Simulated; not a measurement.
# O2 on Al(100), ontop start, 2x2 cell: work function, bands and core levels, part 2 of 5

Wanted: core-level shifts and unfolded surface bands for O2 on Al(100), ontop start, 2x2 cell.

DFT, PBE, plane-wave PAW, default files, scalar-relativistic.

So far, work function, upper face (eV): step 2 (the clean face) 4.27.

In doubt: warnings of the run leave room for a lower electronic state, so energies may not be the lowest and differences between runs may mislead.

**3. Relaxing the atoms**

System of this step: Al10O. The cell holds 22 atoms: 2 O and 20 Al. Its edges and angles: a = 5.713 Å, b = 5.713 Å, c = 25.230 Å, α = 90.0°, β = 90.0°, γ = 90.0°. It derives from Al. How the cell was made: adsorbate; added: O2; site: ontop; coverage 0.25 monolayer; cell: 2x2; on one face. Regions: ad, 2 atoms (2 O); L1, 4 atoms (4 Al); L2, 4 atoms (4 Al); L3, 4 atoms (4 Al); rest, 8 atoms (8 Al). Vacuum lies along c.

The cut or typed positions aren't at rest, and spectra shift with geometry, so the relaxation comes first. 12 atoms are held to stand for the bulk. A dipole correction cancels the field between unlike faces.

input.yaml

```yaml
crystal:
  lattice:
    - [5.713422792, 0.0, 0.0]
    - [0.0, 5.713422792, 0.0]
    - [0.0, 0.0, 25.23]
  atoms:
    - { symbol: O, position: [0.881314421, 0.0, 0.702734839], spin: 1.0 }
    - { symbol: O, position: [0.12112067, 0.0, 0.702734839], spin: 1.0 }
    - { symbol: Al, position: [0.0, 0.0, 0.617518827] }
    - { symbol: Al, position: [0.5, 0.0, 0.617518827] }
    - { symbol: Al, position: [0.0, 0.5, 0.617518827] }
    - { symbol: Al, position: [0.5, 0.5, 0.617518827] }
    - { symbol: Al, position: [0.25, 0.25, 0.53745541] }
    - { symbol: Al, position: [0.75, 0.25, 0.53745541] }
    - { symbol: Al, position: [0.25, 0.75, 0.53745541] }
    - { symbol: Al, position: [0.75, 0.75, 0.53745541] }
    - { symbol: Al, position: [0.0, 0.0, 0.457391994] }
    - { symbol: Al, position: [0.5, 0.0, 0.457391994] }
    - { symbol: Al, position: [0.0, 0.5, 0.457391994] }
    - { symbol: Al, position: [0.5, 0.5, 0.457391994] }
    - { symbol: Al, position: [0.25, 0.25, 0.377328577] }
    - { symbol: Al, position: [0.75, 0.25, 0.377328577] }
    - { symbol: Al, position: [0.25, 0.75, 0.377328577] }
    - { symbol: Al, position: [0.75, 0.75, 0.377328577] }
    - { symbol: Al, position: [0.0, 0.0, 0.297265161] }
    - { symbol: Al, position: [0.5, 0.0, 0.297265161] }
    - { symbol: Al, position: [0.0, 0.5, 0.297265161] }
    - { symbol: Al, position: [0.5, 0.5, 0.297265161] }
magnetization:
  spin_polarized: true
kpoints:
  mp_grid: { grid: [6, 6, 1] }
scf:
  occupations: { method: fermi_dirac, width: 0.05 }
  n_extra_bands: 17
hamiltonian:
  xc: pbe
  pseudopotentials: { kind: paw }
output:
  forces: true
  write_potential: true
  volumetric_format: []
efield:
  axis: 3
  dipole_correction: true
relax:
  f_tol: 0.03
  max_steps: 45
  constraints: [{ sites: [10, 11, 12, 13, 14, 15, 16, 17, 18, 19, 20, 21] }]
```

Command:

```console
$ dft run input.yaml --threads 4 --pin off --max-ram 12288MiB --backend cpu --events-out ev --progress --plain --runs-dir out
```

Numbers of over 12 decimals in the logs are rounded to 6 here.

The log of the run:

```text
Warning: the band count 53 (scf.n_extra_bands) hosts the net moment |M| = 2.0000 μB (N_el = 72) but caps the reachable moment at 2·n_bands − N_el = 34.0000 μB, below the 59 bands that the automatic rule leaves for it — a moment growing past the seed, or the majority channel's smearing tail, pins there with fewer empty majority states than that count leaves; raise or omit scf.n_extra_bands unless the cap is intended
[...]
Crystal: 22 atoms, lattice volume = 823.588 Å³
Basis set: ecut = 420 eV, 16169 PW (Γ), exchange–correlation on 80×80×360 points (8 copies of the dense FFT grid, shifted against one another)
Bands: 53, of which v1, the nominal top of the filled ones, is band 36 counted from 1 (35 counted from 0)
Symmetry: 2 space group operations
k-points: 16 of 36 (time reversal used)
[...]
Starting moments: Σ|m| = 2 μB on 2 of 22 sites
[...]
SCF iter   1: F=—  HF=-11879.513145 eV  |F-HF|=—  |Δ(HF+E_count)|=         —  Δρ=2.89e-2 (↑1.53e-2 ↓2.89e-2)  dr2=2.64e1  dr2_m=1.39e0  M=0.192 μB ∫|m|=0.381 μB  β_m=0.30  ethr=3.10e-3  p=-0.000 e·Å  D=-4.08e-7 V/Å  ΔV_dip=0.00 eV  dr2_dipole=7.52e0  V_vac-E_F(+/−)=6.80/6.80 eV  ⟨swp⟩=8.8  Hψ=9814  notcnv=0  defer=26
[...]
spin=Collinear: LDOS preconditioning applied to the charge; magnetization (m = ρ↑ − ρ↓) channel mixes plain (no charge-response kernel on spin).
SCF iter   2: F=—  HF=-11877.519484 eV  |F-HF|=—  |Δ(HF+E_count)|=    1.99e0  Δρ=1.20e-2 (↑1.04e-2 ↓1.20e-2)  dr2=9.41e0  dr2_m=2.72e-1  M=0.748 μB ∫|m|=0.850 μB  β_m=0.30  ethr=3.10e-3  p=-0.130 e·Å  D=-2.86e-2 V/Å  ΔV_dip=0.72 eV  dr2_dipole=1.06e0  V_vac-E_F(+/−)=6.66/5.93 eV  ⟨swp⟩=2.7  Hψ=3518  notcnv=0  defer=114  κ⁻¹=1.0e0(r=1)
[...]
SCF iter  15: F=—  HF=-11876.430914 eV  |F-HF|=—  |Δ(HF+E_count)|=   7.03e-5  Δρ=6.29e-5 (↑6.29e-5 ↓5.79e-5)  dr2=1.58e-5  dr2_m=2.62e-5  M=0.871 μB ∫|m|=1.050 μB  β_m=1.20  ethr=1.95e-8  p=-0.279 e·Å  D=-6.13e-2 V/Å  ΔV_dip=1.55 eV  dr2_dipole=6.09e-6  V_vac-E_F(+/−)=5.87/4.32 eV  ⟨swp⟩=10.7  Hψ=14067  notcnv=0
[...]
spin-set hold released at iteration 15 (site moments contracting): the magnetisation degrees of freedom join the quasi-Newton model from the next iteration; the mixer history was flushed
[...]
SCF iter  16: F=-11876.430999 eV  HF=-11876.430950 eV  |F-HF|=4.92e-5  |Δ(HF+E_count)|=   3.54e-5  Δρ=2.26e-5 (↑1.79e-5 ↓2.26e-5)  dr2=3.34e-6  dr2_m=2.18e-6  M=0.869 μB ∫|m|=1.047 μB  β_m=0.40  ethr=1.95e-8  p=-0.279 e·Å  D=-6.13e-2 V/Å  ΔV_dip=1.55 eV  dr2_dipole=9.68e-7  V_vac-E_F(+/−)=5.87/4.32 eV  ⟨swp⟩=13.1  Hψ=14679  notcnv=0
density mixer auto → msr1: a metal under ldos (density of states about μ 1.06 of a free-electron gas's, 86 screened modes)
SCF iter  17: F=-11876.431006 eV  HF=-11876.430988 eV  |F-HF|=1.75e-5  |Δ(HF+E_count)|=   3.88e-5  Δρ=9.80e-6 (↑9.52e-6 ↓9.80e-6)  dr2=2.18e-6  dr2_m=1.09e-7  M=0.867 μB ∫|m|=1.045 μB  ethr=4.63e-9  p=-0.279 e·Å  D=-6.13e-2 V/Å  ΔV_dip=1.55 eV  dr2_dipole=6.46e-7  V_vac-E_F(+/−)=5.87/4.32 eV  ⟨swp⟩=10.5  Hψ=14622  notcnv=0
SCF 1 converged in 17 iterations: F = -11876.431006 eV  dr2 = 2.18e-6
[...]
relax step   1: F+E_penalty+E_count = -11876.43100580 eV  Δ(F+E_penalty+E_count) = +0.000e0 eV  max|allowed force component| = 1.881e0 eV/Å  Δτ_max = 0.0000 Å  (17 SCF iters, dr2 threshold 2.25e-5 eV, accepted)
[...]
Starting moments: Σ|m| = 2 μB on 2 of 22 sites; this step starts from the density that it was given
[...]
SCF iter   8: F=-11876.696275 eV  HF=-11876.696274 eV  |F-HF|=1.62e-6  |Δ(HF+E_count)|=   7.72e-6  Δρ=1.04e-5 (↑9.89e-6 ↓1.04e-5)  dr2=2.97e-6  dr2_m=1.21e-7  M=0.650 μB ∫|m|=0.864 μB  ethr=3.94e-8  p=-0.278 e·Å  D=-6.11e-2 V/Å  ΔV_dip=1.54 eV  dr2_dipole=2.94e-8  V_vac-E_F(+/−)=5.85/4.31 eV  ⟨swp⟩=11.3  Hψ=14669  notcnv=0
SCF 2 converged in 8 iterations: F = -11876.696275 eV  dr2 = 2.97e-6
[...]
relax step   2: F+E_penalty+E_count = -11876.69627531 eV  Δ(F+E_penalty+E_count) = -2.653e-1 eV  max|allowed force component| = 1.861e0 eV/Å  Δτ_max = 0.0758 Å  (8 SCF iters, dr2 threshold 1.00e-4 eV, accepted)
SCF iter   1: F=—  HF=-11877.319266 eV  |F-HF|=—  |Δ(HF+E_count)|=         —  Δρ=1.48e-2 (↑5.58e-3 ↓1.48e-2)  dr2=3.91e0  dr2_m=3.99e-1  M=0.047 μB ∫|m|=0.244 μB  β_m=0.32  ethr=3.10e-3  p=-0.278 e·Å  D=-6.11e-2 V/Å  ΔV_dip=1.54 eV  dr2_dipole=8.82e-1  V_vac-E_F(+/−)=5.88/4.34 eV  ⟨swp⟩=5.2  Hψ=5587  notcnv=0  defer=50
[...]
SCF iter  25: F=-11877.075299 eV  HF=-11877.075303 eV  |F-HF|=3.27e-6  |Δ(HF+E_count)|=   3.59e-6  Δρ=6.11e-6 (↑6.11e-6 ↓5.76e-6)  dr2=2.96e-6  dr2_m=1.16e-8  M=0.000 μB ∫|m|=0.001 μB  ethr=1.36e-7  p=-0.312 e·Å  D=-6.85e-2 V/Å  ΔV_dip=1.73 eV  dr2_dipole=1.07e-6  V_vac-E_F(+/−)=6.03/4.30 eV  ⟨swp⟩=11.9  Hψ=15288  notcnv=0
WARN: the starting moments were not kept: the SCF closed with an absolute magnetisation of 5.4e-4 μB, where they sum to 2 μB in size (2 sites). That is at most 0.1 of that sum. Measured as dr2_m measures the in/out step, that magnetisation stands 8.0e-9 eV from none, at or under the dr2_threshold of 1.0e-4 eV: it is no larger than a step whose dr2_m would equal this threshold. The system may hold no moment; this SCF  [...]
SCF 3 converged in 25 iterations: F = -11877.075299 eV  dr2 = 2.96e-6
[...]
relax step   3: F+E_penalty+E_count = -11877.07529941 eV  Δ(F+E_penalty+E_count) = -3.790e-1 eV  max|allowed force component| = 3.841e0 eV/Å  Δτ_max = 0.2000 Å  (25 SCF iters, dr2 threshold 1.00e-4 eV, accepted)
[... from here on, the SCF cycles and remarks between the steps are left out ...]
relax step   4: F+E_penalty+E_count = -11877.27090181 eV  Δ(F+E_penalty+E_count) = -1.956e-1 eV  max|allowed force component| = 2.746e0 eV/Å  Δτ_max = 0.1943 Å  (9 SCF iters, dr2 threshold 1.00e-4 eV, accepted)
relax step   5: F+E_penalty+E_count = -11877.51572060 eV  Δ(F+E_penalty+E_count) = -2.448e-1 eV  max|allowed force component| = 1.845e0 eV/Å  Δτ_max = 0.1990 Å  (8 SCF iters, dr2 threshold 1.00e-4 eV, accepted)
relax step   6: F+E_penalty+E_count = -11877.82080708 eV  Δ(F+E_penalty+E_count) = -3.051e-1 eV  max|allowed force component| = 1.800e0 eV/Å  Δτ_max = 0.1944 Å  (8 SCF iters, dr2 threshold 1.00e-4 eV, accepted)
relax step   7: F+E_penalty+E_count = -11878.48571977 eV  Δ(F+E_penalty+E_count) = -6.649e-1 eV  max|allowed force component| = 3.862e0 eV/Å  Δτ_max = 0.1948 Å  (11 SCF iters, dr2 threshold 1.00e-4 eV, accepted)
relax step   8: F+E_penalty+E_count = -11880.17798386 eV  Δ(F+E_penalty+E_count) = -1.692e0 eV  max|allowed force component| = 6.623e0 eV/Å  Δτ_max = 0.1946 Å  (9 SCF iters, dr2 threshold 1.00e-4 eV, accepted)
relax step   9: F+E_penalty+E_count = -11881.91216346 eV  Δ(F+E_penalty+E_count) = -1.734e0 eV  max|allowed force component| = 5.039e0 eV/Å  Δτ_max = 0.1949 Å  (7 SCF iters, dr2 threshold 1.00e-4 eV, accepted)
relax step  10: F+E_penalty+E_count = -11882.91070378 eV  Δ(F+E_penalty+E_count) = -9.985e-1 eV  max|allowed force component| = 2.085e0 eV/Å  Δτ_max = 0.1951 Å  (7 SCF iters, dr2 threshold 1.00e-4 eV, accepted)
relax step  11: F+E_penalty+E_count = -11883.18546235 eV  Δ(F+E_penalty+E_count) = -2.748e-1 eV  max|allowed force component| = 1.373e0 eV/Å  Δτ_max = 0.1939 Å  (6 SCF iters, dr2 threshold 1.00e-4 eV, accepted)
relax step  12: F+E_penalty+E_count = -11883.30235168 eV  Δ(F+E_penalty+E_count) = -1.169e-1 eV  max|allowed force component| = 8.676e-1 eV/Å  Δτ_max = 0.2000 Å  (7 SCF iters, dr2 threshold 1.00e-4 eV, accepted)
relax step  13: F+E_penalty+E_count = -11883.42464168 eV  Δ(F+E_penalty+E_count) = -1.223e-1 eV  max|allowed force component| = 2.473e-1 eV/Å  Δτ_max = 0.1944 Å  (7 SCF iters, dr2 threshold 1.00e-4 eV, accepted)
relax step  14: F+E_penalty+E_count = -11883.50389917 eV  Δ(F+E_penalty+E_count) = -7.926e-2 eV  max|allowed force component| = 2.269e-1 eV/Å  Δτ_max = 0.1920 Å  (9 SCF iters, dr2 threshold 4.97e-6 eV, accepted)
relax step  15: F+E_penalty+E_count = -11883.57918773 eV  Δ(F+E_penalty+E_count) = -7.529e-2 eV  max|allowed force component| = 3.536e-1 eV/Å  Δτ_max = 0.2000 Å  (8 SCF iters, dr2 threshold 4.18e-6 eV, accepted)
relax step  16: F+E_penalty+E_count = -11883.64585476 eV  Δ(F+E_penalty+E_count) = -6.667e-2 eV  max|allowed force component| = 2.525e-1 eV/Å  Δτ_max = 0.1942 Å  (7 SCF iters, dr2 threshold 1.00e-4 eV, accepted)
relax step  17: F+E_penalty+E_count = -11883.68609080 eV  Δ(F+E_penalty+E_count) = -4.024e-2 eV  max|allowed force component| = 9.297e-2 eV/Å  Δτ_max = 0.1941 Å  (8 SCF iters, dr2 threshold 3.25e-5 eV, accepted)
relax step  18: F+E_penalty+E_count = -11883.70827692 eV  Δ(F+E_penalty+E_count) = -2.219e-2 eV  max|allowed force component| = 2.477e-2 eV/Å  Δτ_max = 0.2000 Å  (9 SCF iters, dr2 threshold 1.17e-6 eV, accepted)
relax step  19: F+E_penalty+E_count = -11883.70827692 eV  Δ(F+E_penalty+E_count) = -8.367e-11 eV  max|allowed force component| = 2.476e-2 eV/Å  Δτ_max = 0.0000 Å  (2 SCF iters, accepted)
relax step  20: F+E_penalty+E_count = -11883.71059706 eV  Δ(F+E_penalty+E_count) = -2.320e-3 eV  max|allowed force component| = 5.925e-2 eV/Å  Δτ_max = 0.0970 Å  (9 SCF iters, accepted)
relax step  21: F+E_penalty+E_count = -11883.71129246 eV  Δ(F+E_penalty+E_count) = -6.954e-4 eV  max|allowed force component| = 1.750e-2 eV/Å  Δτ_max = 0.0179 Å  (6 SCF iters, dr2 threshold 3.51e-6 eV, accepted)
[...]
SCF iter   3: F=-11883.711292 eV  HF=-11883.711292 eV  |F-HF|=2.02e-9  |Δ(HF+E_count)|=   2.81e-8  Δρ=7.91e-8 (↑7.91e-8 ↓7.45e-8)  dr2=3.49e-10  dr2_m=2.34e-12  M=0.000 μB ∫|m|=0.000 μB  ethr=8.89e-12  p=-0.255 e·Å  D=-5.60e-2 V/Å  ΔV_dip=1.41 eV  dr2_dipole=3.10e-11  V_vac-E_F(+/−)=5.77/4.35 eV  ⟨swp⟩=6.7  Hψ=10147  notcnv=0
[...]
SCF 22 converged in 3 iterations: F = -11883.711292 eV  dr2 = 3.49e-10
relax step  22: F+E_penalty+E_count = -11883.71129247 eV  Δ(F+E_penalty+E_count) = -9.570e-9 eV  max|allowed force component| = 1.743e-2 eV/Å  Δτ_max = 0.0000 Å  (3 SCF iters, accepted)
NSCF: frozen V_eff on 16 k-points
[...]
SCF converged after 3 iterations
Magnetization: 0.0000 μB (36.0000 up, 36.0000 down)
Absolute magnetization: 0.0000 μB (∫|ρ↑−ρ↓|, with the PAW one-centre terms)
[...]
Per-site moments (μB) at R_I (Å): [(2.9396379312464075e-7, 0.702174), (4.0965103417976655e-7, 0.702424), (-6.2597277871195666e-9, 0.702337), (-1.8001453363879788e-8, 0.702174), (1.2865994275212197e-7, 1.178053), (2.0866470789957685e-7, 1.178053), (-6.020884473293305e-8, 1.151308), (-7.308003839582242e-8, 1.151332), (-6.020884476764797e-8, 1.151308), (-7.30800384181179e-8, 1.151332), (-4.326767304107119e-8, 1.175647), [...]
Free energy (F): -11883.711292 eV
[...]
Internal energy: -11883.640015 eV  (E = F + TS)
E sigma→0 (E₀):  -11883.675654 eV
Entropy (-TS):   -0.071277 eV (-3.240 meV/atom)
Fermi energy:    0.341425 eV
Dipole field:    D = -0.055996 V/Å  (p = -0.254862 e·Å, saw-weighted, corrected)
Work function:   Φ+ = 5.7665 eV   Φ− = 4.3537 eV
[...]
--- Forces (eV/Å), atoms counted from 1 ---
  atom   1  O     -0.00456550     0.00000000    -0.00401355
  atom   2  O      0.01446013     0.00000000    -0.01743166
  atom   3  Al     0.00214678     0.00000000     0.01528167
  atom   4  Al    -0.01392259     0.00000000     0.01494245
  atom   5  Al     0.00523836     0.00000000     0.00750759
  atom   6  Al    -0.00409497     0.00000000     0.00277495
  atom   7  Al     0.00381123    -0.00577340     0.00326965
  atom   8  Al    -0.00570276    -0.00072441    -0.00912118
  atom   9  Al     0.00381123     0.00577340     0.00326965
  atom  10  Al    -0.00570276     0.00072441    -0.00912118
  atom  11  Al    -0.00048780     0.00000000    -0.01423953
  atom  12  Al     0.00361247     0.00000000    -0.01184997
  atom  13  Al    -0.00324324     0.00000000    -0.00216112
  atom  14  Al     0.00494819     0.00000000     0.00054402
  atom  15  Al    -0.00010917    -0.00787927     0.15184225
  atom  16  Al    -0.00039559    -0.00814897     0.15180357
  atom  17  Al    -0.00010917     0.00787927     0.15184225
  atom  18  Al    -0.00039559     0.00814897     0.15180357
  atom  19  Al     0.00015125     0.00000000    -0.14754730
  atom  20  Al     0.00024058     0.00000000    -0.14760266
  atom  21  Al     0.00053015     0.00000000    -0.14595977
  atom  22  Al    -0.00022272     0.00000000    -0.14582481
  max |Σ_I F_I| component: 8.90e-6 eV/Å
--- Band table (eV; the first three rows and the last of 32) ---
  k-point 0 ↑: bands = [... 32 lower, -0.8854, -0.8602, -0.7411, -0.5428, 0.0761, 0.2347, 0.4064, 0.6940, ... 13 higher]
  k-point 1 ↑: bands = [... 32 lower, -0.9935, -0.6045, 0.0746, 0.1198, 0.1741, 0.2579, 0.8144, 0.9592, ... 13 higher]
  k-point 2 ↑: bands = [... 32 lower, -0.8467, -0.4766, -0.4225, 0.2853, 0.4052, 0.9791, 1.3893, 1.6063, ... 13 higher]
  k-point 15 ↓: bands = [... 32 lower, 0.6595, 0.6607, 0.8721, 0.8744, 1.0253, 1.0263, 1.3332, 1.3347, ... 13 higher]
--- Relaxed structure (22 steps of the walk, 22 accepted, 0 SCFs on fresh bases) ---
  F+E_penalty+E_count = -11883.71129247 eV   max|allowed force component| = 1.743e-2 eV/Å
  atoms:
    - { symbol: O, position: [1.000893, 0.0, 0.670046] }
    - { symbol: O, position: [0.500435, 0.0, 0.670104] }
    - { symbol: Al, position: [0.250725, 0.0, 0.633257] }
    - { symbol: Al, position: [0.750666, 0.0, 0.633424] }
    - { symbol: Al, position: [0.000183204, 0.500000, 0.617702] }
    - { symbol: Al, position: [0.500328, 0.500000, 0.617743] }
    - { symbol: Al, position: [0.250158, 0.246031, 0.537688] }
    - { symbol: Al, position: [0.750358, 0.245826, 0.537825] }
    - { symbol: Al, position: [0.250158, 0.753969, 0.537688] }
    - { symbol: Al, position: [0.750358, 0.754174, 0.537825] }
    - { symbol: Al, position: [0.0, 0.0, 0.457392] }
    - { symbol: Al, position: [0.500000, 0.0, 0.457392] }
    - { symbol: Al, position: [0.0, 0.500000, 0.457392] }
    - { symbol: Al, position: [0.500000, 0.500000, 0.457392] }
    - { symbol: Al, position: [0.250000, 0.250000, 0.377328577] }
    - { symbol: Al, position: [0.75, 0.250000, 0.377328577] }
    - { symbol: Al, position: [0.250000, 0.75, 0.377328577] }
    - { symbol: Al, position: [0.75, 0.75, 0.377328577] }
    - { symbol: Al, position: [0.0, 0.0, 0.297265161] }
    - { symbol: Al, position: [0.500000, 0.0, 0.297265161] }
    - { symbol: Al, position: [0.0, 0.500000, 0.297265161] }
    - { symbol: Al, position: [0.500000, 0.500000, 0.297265161] }
```

Elapsed: 39 min, on 4 threads of Intel Xeon at 2.50GHz (Skylake/Cascade Lake), shared host; peak memory 1.9 GiB; 1.9 h of CPU time.

Step by step:

| step | energy less that of the first step (eV) | largest force component (eV/Å) |
| --- | --- | --- |
| 1 | 0.0000 | 1.8809 |
| 2 | -0.2653 | 1.8608 |
| 3 | -0.6443 | 3.8411 |
| 4 | -0.8399 | 2.7459 |
| 5 | -1.0847 | 1.8449 |
| 6 | -1.3898 | 1.7998 |
| 7 | -2.0547 | 3.8616 |
| 8 | -3.7470 | 6.6225 |
| 9 | -5.4812 | 5.0393 |
| 10 | -6.4797 | 2.0854 |
| 11 | -6.7545 | 1.3726 |
| 12 | -6.8713 | 0.8676 |
| 13 | -6.9936 | 0.2473 |
| 14 | -7.0729 | 0.2269 |
| 15 | -7.1482 | 0.3536 |
| 16 | -7.2148 | 0.2525 |
| 17 | -7.2551 | 0.0930 |
| 18 | -7.2773 | 0.0248 |
| 19 | -7.2773 | 0.0248 |
| 20 | -7.2796 | 0.0593 |
| 21 | -7.2803 | 0.0175 |
| 22 | -7.2803 | 0.0174 |

The run keeps the 2 symmetry operations that it works with, so distortions that break them were not tested.

The atoms that moved most (Å):

| atom | dx | dy | dz | length |
| --- | --- | --- | --- | --- |
| O2 | 2.167 | 0.000 | -0.823 | 2.318 |
| Al4 | 1.432 | 0.000 | 0.401 | 1.487 |
| Al3 | 1.432 | 0.000 | 0.397 | 1.487 |
| O1 | 0.683 | 0.000 | -0.825 | 1.071 |
| Al10 | 0.002 | 0.024 | 0.009 | 0.026 |
| Al8 | 0.002 | -0.024 | 0.009 | 0.026 |
| Al7 | 0.001 | -0.023 | 0.006 | 0.023 |
| Al9 | 0.001 | 0.023 | 0.006 | 0.023 |

Final coordinates:

```cif
data_structure
_symmetry_space_group_name_H-M 'P 1'
_symmetry_Int_Tables_number 1
_cell_length_a 5.7134
_cell_length_b 5.7134
_cell_length_c 25.2300
_cell_angle_alpha 90.000
_cell_angle_beta 90.000
_cell_angle_gamma 90.000
_cell_volume 823.59
loop_
_atom_site_label
_atom_site_type_symbol
_atom_site_fract_x
_atom_site_fract_y
_atom_site_fract_z
_atom_site_occupancy
O1 O 0.00089 0.00000 0.67005 1
O2 O 0.50043 0.00000 0.67010 1
Al3 Al 0.25072 0.00000 0.63326 1
Al4 Al 0.75067 0.00000 0.63342 1
Al5 Al 0.00018 0.50000 0.61770 1
Al6 Al 0.50033 0.50000 0.61774 1
Al7 Al 0.25016 0.24603 0.53769 1
Al8 Al 0.75036 0.24583 0.53782 1
Al9 Al 0.25016 0.75397 0.53769 1
Al10 Al 0.75036 0.75417 0.53782 1
Al11 Al 0.00000 0.00000 0.45739 1
Al12 Al 0.50000 0.00000 0.45739 1
Al13 Al 0.00000 0.50000 0.45739 1
Al14 Al 0.50000 0.50000 0.45739 1
Al15 Al 0.25000 0.25000 0.37733 1
Al16 Al 0.75000 0.25000 0.37733 1
Al17 Al 0.25000 0.75000 0.37733 1
Al18 Al 0.75000 0.75000 0.37733 1
Al19 Al 0.00000 0.00000 0.29727 1
Al20 Al 0.50000 0.00000 0.29727 1
Al21 Al 0.00000 0.50000 0.29727 1
Al22 Al 0.50000 0.50000 0.29727 1
```

This step gave:

| Quantity | Value |
| --- | --- |
| free energy | -11883.7113 eV |
| energy at zero smearing | -11883.6757 eV |
| smearing term TS | 0.07128 eV |
| Fermi energy | 0.3414 eV |
| symmetry operations | 2 |
| work function, upper face | 5.766 eV |
| work function, lower face | 4.354 eV |

The relaxation ends 331 meV an atom lower, with a largest force component of 0.017 eV/Å on the free atoms. No moment survives the cycle: this start ends non-magnetic. For the work function, upper face, step 2 gave 4.27 eV; this run, with spin polarised and 22 atoms, gives 5.77 eV (+35 %).

(Continued in part 3 of 5.)

[Logs are printed without paths, hosts, clocks, repeated set-up lines and the standing remarks that a program may print on its own settings, such as how far it seeks lower states.]

[Hosts, paths, dates, database ids (printed as entryN), source tags and the programs' standing remarks are cut or masked in the printed files.]

[Maps of the electrostatic potential energy from the program leave out the sawtooth potential of an applied field or a dipole correction, so their vacuum need not be flat; work functions include it.]
